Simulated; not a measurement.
# linear P chain: one bond drawn out, part 4 of 4

Wanted: the passage from contact to tunnelling in a linear P chain.

DFT RPBE, plane waves, PAW; relaxation of a chain's period (the session's first sound run).

So far, conductance of the junction (G₀): step 4 (transmission between the leads, stretch of the bond -0.2 Å) 2.89; step 9 (stretch of the bond 1.8 Å) 0.121; step 11 (stretch of the bond 2.5 Å) 0.0208; step 12 (stretch of the bond 3.3 Å) 0.00302; step 13 (stretch of the bond 4.2 Å) 3.3e-4.

### 16. A repeat with changed settings

This step: DFT RPBE, plane waves, PAW; transmission of a junction in a chain; changed: output.transmission.temperature = 200.0, output.transmission.e_range = [-0.5, 0.5], output.transmission.de = 0.035.

The atoms of the transmission run (1.2 Å) are kept and the input is varied, to see whether the result depends on it.

input.yaml reads:

```yaml
crystal:
  lattice:
    - [7.5, 0.0, 0.0]
    - [0.0, 7.5, 0.0]
    - [0.0, 0.0, 32.8224904968]
  atoms:
    - { symbol: P, position: [0.5, 0.5, 0.0] }
    - { symbol: P, position: [0.5, 0.5, 0.064229314] }
    - { symbol: P, position: [0.5, 0.5, 0.128458627] }
    - { symbol: P, position: [0.5, 0.5, 0.192687941] }
    - { symbol: P, position: [0.5, 0.5, 0.256917254] }
    - { symbol: P, position: [0.5, 0.5, 0.321146568] }
    - { symbol: P, position: [0.5, 0.5, 0.385375881] }
    - { symbol: P, position: [0.5, 0.5, 0.486165492] }
    - { symbol: P, position: [0.5, 0.5, 0.550394805] }
    - { symbol: P, position: [0.5, 0.5, 0.614624119] }
    - { symbol: P, position: [0.5, 0.5, 0.678853432] }
    - { symbol: P, position: [0.5, 0.5, 0.743082746] }
    - { symbol: P, position: [0.5, 0.5, 0.807312059] }
    - { symbol: P, position: [0.5, 0.5, 0.871541373] }
    - { symbol: P, position: [0.5, 0.5, 0.935770686] }
kpoints:
  mp_grid: { grid: [1, 1, 4] }
scf:
  occupations: { method: fermi_dirac, width: 0.05 }
hamiltonian:
  xc: rpbe
output:
  transmission:
    e_range: [-0.5, 0.5]
    de: 0.035
    kmesh: [1, 1]
    reduced_basis: true
    leads: [[14, 0]]
    temperature: 200.0
  dos: { projected: true, e_range: [-4, 3] }
  write_potential: true
  write_density: true
  volumetric_format: npy
```

The run is started by

```
> dft run input.yaml --threads 4 --pin off --max-ram 8192MiB --backend cpu --events-out ev --progress --plain --runs-dir out
```

Numbers of over 12 decimals in the logs are rounded to 6 here.

The program printed:

```text
[...]
Crystal: 15 atoms, lattice volume = 1846.265 Å³
Basis set: ecut = 420 eV, 36125 PW (Γ)
Bands: 53, of which v1, the nominal top of the filled ones, is band 38 counted from 1 (37 counted from 0)
Symmetry: 16 space group operations
[...]
k-points: 3 of 4
[...]
SCF iter   1: F=—  HF=-11368.245080 eV  |F-HF|=—  |Δ(HF+E_count)|=         —  Δρ=4.61e-3  dr2=6.18e0  ethr=1.77e-3  ⟨swp⟩=8.0  Hψ=897  notcnv=0  defer=2
[...]
SCF iter  11: F=-11368.100381 eV  HF=-11368.100382 eV  |F-HF|=1.06e-8  |Δ(HF+E_count)|=   1.94e-8  Δρ=5.62e-7  dr2=1.75e-8  ethr=1.33e-10  ⟨swp⟩=2.0  Hψ=270  notcnv=0
SCF 1 converged in 11 iterations: F = -11368.100381 eV  dr2 = 1.75e-8
[...]
transmission: 41 of 246 steps passed
transmission: 82 of 246 steps passed
[...]
transmission: 246 of 246 steps passed
[...]
SCF converged after 11 iterations
Free energy (F): -11368.100381 eV
[...]
Internal energy: -11368.000254 eV  (E = F + TS)
E sigma→0 (E₀):  -11368.050318 eV
Entropy (-TS):   -0.100128 eV (-6.675 meV/atom)
Fermi energy:    -3.599944 eV
[...]
--- Band table (eV) ---
  k-point 0: bands = [... 34 lower, -4.1629, -3.7655, -3.7655, -3.5406, -3.1262, -3.1262, -2.7870, -2.6643, ... 11 higher]
  k-point 1: bands = [... 34 lower, -4.2072, -3.7237, -3.7068, -3.7068, -3.1972, -3.1972, -2.5905, -2.5895, ... 11 higher]
  k-point 2: bands = [... 34 lower, -4.2491, -3.9005, -3.6438, -3.6438, -3.2691, -3.2691, -2.5139, -2.5139, ... 11 higher]
--- Transmission ---
  basis      : 497 plane waves across, 41 finite elements along
  points     : 1, standing for a mesh of 1 x 1
[...]
channels       : 3.000000e0 a spin
    conductance    : none, the energies end too early or step too widely for 200 K: set another output.transmission.e_range or a lower de, or, where they end at an eighth of basis.ecutwfc, a higher one
  junction   : crystal 0 to crystal 0, -1.75 to 28.96 Å
    transmission   : 5.485695e-1 a spin
[...]
```

Run time: 15 s. Hardware: 4 threads of Intel Xeon Platinum 8488C (Sapphire Rapids), shared host; peak memory 2.3 GiB.

Numbers from this step:

| Item | Value |
| --- | --- |
| energy at zero smearing | -11368.0503 eV |
| transmission at the energy nearest the Fermi level, one spin | 0.5486 |
| step of the lead's Hamiltonian | 52.3 meV |

Transmission, one spin against energy, zero at the Fermi level:

energy (eV), transmission, one spin and a bar from the least value:
```
   -0.500      0.388 
   -0.465      0.396 #
   -0.430      0.405 ###
   -0.395      0.415 ####
   -0.360      0.426 ######
   -0.325      0.437 #######
   -0.290      0.449 #########
   -0.255      0.461 ###########
   -0.220      0.474 #############
   -0.185      0.487 ###############
   -0.150      0.500 #################
   -0.115      0.513 ###################
   -0.080      0.525 #####################
   -0.045      0.537 #######################
   -0.010      0.549 ########################
    0.025      0.559 ##########################
    0.060      0.567 ###########################
    0.095      0.574 ############################
    0.130      0.580 #############################
    0.165      0.584 ##############################
    0.200      0.586 ##############################
    0.235      0.586 ##############################
    0.270      0.585 ##############################
    0.305      0.583 #############################
    0.340      0.579 #############################
    0.375      0.575 ############################
    0.410      0.570 ############################
    0.445      0.564 ###########################
    0.480      0.559 ##########################
```

It took 15 s against 21 s for the run it varies; the program gives no conductance for this window, step and temperature, so that result is lost.

The transmission at the energy nearest the Fermi level, one spin, channels at the energy nearest the Fermi level, one spin and step of the lead's Hamiltonian stay within 0.2 % plus 0.001 of the run it varies.

### 17. A repeat with changed settings

This step: DFT RPBE, plane waves, PAW; transmission of a junction in a chain; changed: scf.occupations = {"method": "fermi_dirac", "width": 1.0}, scf.max_iter = 60.

The input of the transmission run (1.2 Å) is made doubtful on purpose.

input.yaml, as its differences from that of step 16:

```diff
@@ -24,3 +24,4 @@
 scf:
-  occupations: { method: fermi_dirac, width: 0.05 }
+  occupations: { method: fermi_dirac, width: 1.0 }
+  max_iter: 60
 hamiltonian:
@@ -29,3 +30,3 @@
   transmission:
-    e_range: [-0.5, 0.5]
+    e_range: [-2, 2]
     de: 0.035
@@ -34,3 +35,2 @@
     leads: [[14, 0]]
-    temperature: 200.0
   dos: { projected: true, e_range: [-4, 3] }
```

The program printed:

```text
band count auto-derived: 191 (N_el = 75.0; filled up to band 38; 53 by the electrons, moments and atoms)
[...]
Crystal: 15 atoms, lattice volume = 1846.265 Å³
Basis set: ecut = 420 eV, 36125 PW (Γ)
Bands: 191, of which v1, the nominal top of the filled ones, is band 38 counted from 1 (37 counted from 0)
Symmetry: 16 space group operations
[...]
k-points: 3 of 4
[...]
SCF iter   1: F=—  HF=-11384.111461 eV  |F-HF|=—  |Δ(HF+E_count)|=         —  Δρ=3.98e-3  dr2=4.96e0  ethr=1.77e-3  ⟨swp⟩=9.7  Hψ=3662  notcnv=0
[...]
SCF iter   8: F=-11384.096533 eV  HF=-11384.096533 eV  |F-HF|=1.39e-7  |Δ(HF+E_count)|=   6.55e-6  Δρ=1.07e-6  dr2=4.54e-8  ethr=1.33e-10  ⟨swp⟩=20.0  Hψ=3989  notcnv=0
SCF 1 converged in 8 iterations: F = -11384.096533 eV  dr2 = 4.54e-8
[...]
transmission: 41 of 246 steps passed
transmission: 82 of 246 steps passed
[...]
transmission: 246 of 246 steps passed
WARN: The input density's exchange-correlation potential varies sharply where the density is thin. Do not read a vacuum level from v_tot or v_xc, or from such a field of the output density. On a cell that repeats whose density bears no net charge and no dipole along the vacuum's axis use v_es (v_loc + v_h of the components); under efield.dipole_correction with no amplitude use v_es + v_field, which holds any external [...]
SCF converged after 8 iterations
Free energy (F): -11384.096533 eV
[...]
Internal energy: -11351.360670 eV  (E = F + TS)
E sigma→0 (E₀):  -11367.728602 eV
Entropy (-TS):   -32.735863 eV (-2182.391 meV/atom)
Fermi energy:    -3.452222 eV
[...]
--- Band table (eV) ---
  k-point 0: bands = [... 34 lower, -4.2906, -3.8773, -3.8773, -3.6612, -3.2088, -3.2088, -2.8947, -2.7473, ... 149 higher]
  k-point 1: bands = [... 34 lower, -4.3313, -3.8405, -3.8268, -3.8268, -3.2727, -3.2727, -2.7020, -2.6747, ... 149 higher]
  k-point 2: bands = [... 34 lower, -4.3706, -4.0142, -3.7746, -3.7746, -3.3347, -3.3347, -2.6002, -2.6002, ... 149 higher]
--- Transmission ---
  basis      : 497 plane waves across, 41 finite elements along
  points     : 1, standing for a mesh of 1 x 1
[...]
filled         : 176.4 meV over the level at which it is neutral
    channels       : 3.000000e0 a spin
[...]
junction   : crystal 0 to crystal 0, -1.75 to 28.96 Å
    transmission   : 4.465838e-1 a spin
[...]
conductance    : 6.1590e13 S/m² at 300 K (6.1599e13 on every other energy)
[...]
resistance     : 1.3817e-2 Ω µm² beyond half of each lead's own
```

The job ended after 34 s (4 threads; peak memory 3.9 GiB).

Residual by cycle:

cycle, log10 residual and a bar from the least value:
```
        1        0.7 ##############################
        2       -1.2 #######################
        3       -1.5 ######################
        4       -2.9 ################
        5       -4.2 ############
        6       -5.5 #######
        7       -6.4 ###
        8       -7.3
```

The run finished. A setting was moved off its sound value on purpose, so it serves as a test and not as the result.

The fault put into the input: a smearing of electronvolts (scf.occupations = {"method": "fermi_dirac", "width": 1.0}).

### 18. What came out

| Quantity | Value |
| --- | --- |
| conductance, bond stretched by -0.2 Å | 2.89 G₀ |
| conductance, bond stretched by 0.3 Å | 2.71 G₀ |
| conductance, bond stretched by 0.7 Å | 1.63 G₀ |
| conductance, bond stretched by 1.2 Å | 0.551 G₀ |
| conductance, bond stretched by 1.8 Å | 0.121 G₀ |
| conductance, bond stretched by 2.5 Å | 0.0208 G₀ |
| conductance, bond stretched by 3.3 Å | 0.00302 G₀ |
| conductance, bond stretched by 4.2 Å | 3.3e-4 G₀ |
| mean slope of −ln G over the 4 widest gaps | 2.45 per Å, one decade in 0.94 Å |

The conductance falls from 2.89 G₀ to 3.3e-4 G₀ as the bond goes from -0.2 to 4.2 Å of stretch. If the last points tunnel through a flat barrier, the slope of 2.45 per Å, fitted over the 4 widest gaps, answers to an apparent barrier of 5.7 eV; this is no work function, since the chain's confinement and orbital character enter. The other bonds were kept at the relaxed length, so the jump to contact of a real chain is absent. Transport is coherent and elastic here: the atoms are frozen, so scattering by vibrations plays no part. In 8 runs the program finds the step of the lead's Hamiltonian too large, so longer leads may change the transmission. One term of the program's error estimate for a conductance, of a junction or of the perfect wire, reaches 15 % in this session. A cell with an odd number of electrons ran without spin; a level of the scatterer near the Fermi level could split if spin were allowed. The lead's cell of one atom keeps the chain straight and evenly spaced; a zigzag or dimerised form may lie lower.

[Logs are printed without paths, hosts, clocks, repeated set-up lines and the standing remarks that a program may print on its own settings, such as how far it seeks lower states.]

[Hosts, paths, dates, database ids (printed as entryN), source tags and the programs' standing remarks are cut or masked in the printed files.]
